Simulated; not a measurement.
# Te2W monolayer (2H): modes against uniaxial strain along a, the zigzag direction, with the width clamped, part 3 of 3

Aim: how do the optical modes of Te2W monolayer (2H) shift and split under this strain?

DFT PBEsol, scalar-relativistic, plane waves, PAW; PAW set soft_1.

So far, highest optical mode at the zone centre (no LO-TO term) (cm⁻¹): step 4 (zone-centre response at rest) 247; step 6 (strain 5 %) 243.

### 7. Relaxation of a member: uniaxial strain of -3 % along a, the zigzag direction, with the width clamped (continued)

Relaxation path:

```tsv
step	energy less that of the first step (eV)	largest force component (eV/Å)
1	0.0000	0.1114
2	0.0068	0.3201
3	-0.0010	0.0030
4	-0.0010	0.0056
5	-0.0010	0.0000
```

Relaxation steps 2, 4 were tried and not accepted.

Forces are held to the 4 operations that the run works with; a distortion that breaks them can't arise in this run.

The relaxed structure:

```cif
data_structure
_symmetry_space_group_name_H-M 'P 1'
_symmetry_Int_Tables_number 1
_cell_length_a 3.3904
_cell_length_b 3.4693
_cell_length_c 31.0000
_cell_angle_alpha 90.000
_cell_angle_beta 90.000
_cell_angle_gamma 119.250
_cell_volume 318.14
loop_
_atom_site_label
_atom_site_type_symbol
_atom_site_fract_x
_atom_site_fract_y
_atom_site_fract_z
_atom_site_occupancy
W1 W 0.33499 0.66998 0.32258 1
Te2 Te 0.66584 0.33168 0.38169 1
Te3 Te 0.66584 0.33168 0.26347 1
```

Numbers from this step:

- gap on the k-mesh: 1.310 eV
- area per atom: 3.421 Å²

The largest force component left is 0.040 meV/Å.

### 8. Modes of this member: uniaxial strain of -3 % along a, the zigzag direction, with the width clamped

The zone-centre modes follow for uniaxial strain of -3 % along a, the zigzag direction, with the width clamped.

input.yaml reads:

```yaml
crystal:
  lattice:
    - [3.3904037455, 0.0, 0.0]
    - [-1.6952018727, 3.0269853326, 0.0]
    - [0.0, 0.0, 31.0]
  atoms:
    - { symbol: W, position: [0.3349911068, 0.6699822137, 0.3225806452] }
    - { symbol: Te, position: [0.6658377799, 0.3316755599, 0.3816906977] }
    - { symbol: Te, position: [0.6658377799, 0.3316755599, 0.2634705927] }
  periodic: [true, true, false]
kpoints:
  mp_grid: { grid: [9, 9, 1] }
hamiltonian:
  xc: pbesol
  pseudopotentials: { kind: paw, paw: { folder: soft_1 }, xc_functional: pbe }
scf:
  occupations: { method: fixed }
output:
  eigenvalues: true
phonons:
  method: dfpt
```

Command:

```console
$ dft run input.yaml --threads 4 --pin off --max-ram 16384MiB --backend cpu --events-out ev --progress --plain --runs-dir out
```

Numbers of over 12 decimals in the logs are rounded to 6 here.

The log of the run:

```text
[...]
Crystal: 3 atoms, lattice volume = 318.144 Å³
Basis set: ecut = 420 eV, 6197 PW (Γ), exchange–correlation on 48×48×432 points (8 copies of the dense FFT grid, shifted against one another)
Bands: 28, of which v1, the nominal top of the filled ones, is band 23 counted from 1 (22 counted from 0)
Symmetry: 4 space group operations
[...]
k-point 24: bands = [... 19 lower, -7.8774, -7.2144, -6.1446, -5.2146, -3.3340, -2.4314, -2.2121, -0.6512, ... 1 higher]
  ° read free of the cell's end (the report's vacuum.weakly_bound_levels)
[...]
ASR residual: 2.196e-4 → 0.000e0 eV/Å²; symmetrization residual: 2.321e-5 eV/Å²
[...]
ASR residual per site (eV/Å²): 2.20e-4 6.88e-5 7.72e-5
  Γ frequencies (cm⁻¹): 0.00 0.00 0.00 121.74 122.71 178.80 197.97 200.21 249.26
[...]
[key lines of the parts left out:]
SCF converged after 11 iterations
Free energy (F): -24060.938546 eV
Fermi energy:    -4.691346 eV
```

It took 58 s on 4 threads of Arm Neoverse V2, shared host; peak memory 1.2 GiB.

Numbers from this step:

```
sum-rule residual before enforcement                    : 2.20e-4 eV/Å²
highest optical mode at the zone centre (no LO-TO term) : 249.3 cm⁻¹
lowest optical zone-centre mode                         : 121.7 cm⁻¹
```

Without the LO-TO term. Patterns of degenerate modes are one choice out of their space. The modes at Γ (shares of kinetic energy by element, %):

```tsv
mode	frequency (cm⁻¹)	symmetry	W %	Te %
1	0.0	acoustic	42	58
2	0.0	acoustic	42	58
3	0.0	acoustic	42	58
4	121.7	B1	0	100
5	122.7	A2	0	100
6	178.8	A1	1	99
7	198.0	A1	57	43
8	200.2	B2	58	42
9	249.3	B1	58	42
```

The lowest optical mode is real, 122 cm⁻¹, and the highest lies at 249.3 cm⁻¹.

### 9. The series together

The members are set side by side, also those not shown above.

Energies are extrapolated to zero smearing, and E0 is that at rest; the cell is clamped and the atoms are relaxed. State of the crystal along the series:

```tsv
strain (%)	E - E0 (meV/atom)	gap on mesh (eV)
-3	10.68	1.31
-2	4.594	1.329
-1	1.112	1.267
0	0	1.206
1	1.043	1.147
2	4.051	1.09
3	8.839	1.035
4	15.25	0.9833
5	23.14	0.935
```

Optical modes are counted from below at rest and tracked from member to member by their patterns, and modes that stay within 0.3 cm⁻¹ of each other stand once; labels, where given, are those at rest, then, where named, those of the strained cell; the cell is clamped and the atoms are relaxed. Optical modes along the series:

```tsv
strain (%)	optical mode 1 E'' to A2 single part (cm⁻¹)	optical mode 2 E'' single part (cm⁻¹)	optical mode 3 A1' to A1 (cm⁻¹)	optical mode 4 E' single part (cm⁻¹)	optical mode 5 E' to A1 single part (cm⁻¹)	optical mode 6 A2'' (cm⁻¹)
-3	122.7	121.7	178.8	200.2	198	249.3
-2	122.5	121.9	178.9	199.7	198.1	248.7
-1	122.3	122	178.9	199.1	198.2	248.1
0	122	122	178.9	198.3	198.3	247.3
1	121.7	122	178.7	197.3	198.3	246.5
2	121.4	121.9	178.5	196.3	198.4	245.7
3	121	121.8	178.2	195.1	198.5	244.7
4	120.5	121.5	177.8	193.8	198.5	243.7
5	120	121.2	177.3	192.4	198.5	242.6
```

Value and slope at zero strain of a cubic (a lower polynomial where under five rows exist) through the rows within 2 % of rest. Slopes at rest:

```tsv
mode	frequency (cm⁻¹)	shift per percent of strain (cm⁻¹)
optical mode 1 E'' to A2 single part	122	-0.29
optical mode 2 E'' single part	122	0.01
optical mode 3 A1' to A1	178.9	-0.1
optical mode 4 E' single part	198.3	-0.86
optical mode 5 E' to A1 single part	198.3	0.09
optical mode 6 A2''	247.3	-0.76
```

### 10. Results

```
members                                                          : 9
highest optical mode at the zone centre (no LO-TO term), at rest : 247.3 cm⁻¹
optical mode 3 A1' to A1, shift per percent                      : -0.10 cm⁻¹
optical mode 4 E' single part, shift per percent                 : -0.86 cm⁻¹
optical mode 5 E' to A1 single part, shift per percent           : 0.09 cm⁻¹
optical mode 6 A2'', shift per percent                           : -0.76 cm⁻¹
```

What this shows: The strain lowers the symmetry: the level at 198.3 cm⁻¹ splits, into 192.4 and 198.5 cm⁻¹ at +5 %. Within 2 % of rest optical mode 2 E'' single part and optical mode 3 A1' to A1 bend away from a straight line, so a single slope holds only near rest. The fastest shift in the table of slopes is -0.9 cm⁻¹ for each percent (optical mode 4 E' single part). The width is clamped, so the contraction across the strain that a free sheet shows is left out. These are harmonic frequencies at zero temperature: anharmonic shifts, linewidths and thermal expansion are left out. Spin-orbit coupling is left out, which can matter for the heavy elements here. The starting cell was built on a prototype and not taken from a measurement. The PAW files were made for PBE; the program adapts parts of them to the functional of the run, but their partial waves stay those of PBE, an approximation that was not tested in this session. Only the zone centre was solved, so an instability at another wavevector cannot show here. In a sheet the LO-TO splitting vanishes at the zone centre, so no such term is missing here.

[Logs are printed without paths, hosts, clocks, repeated set-up lines and the standing remarks that a program may print on its own settings, such as how far it seeks lower states.]

[Hosts, paths, dates, database ids (printed as entryN), source tags and the programs' standing remarks are cut or masked in the printed files.]
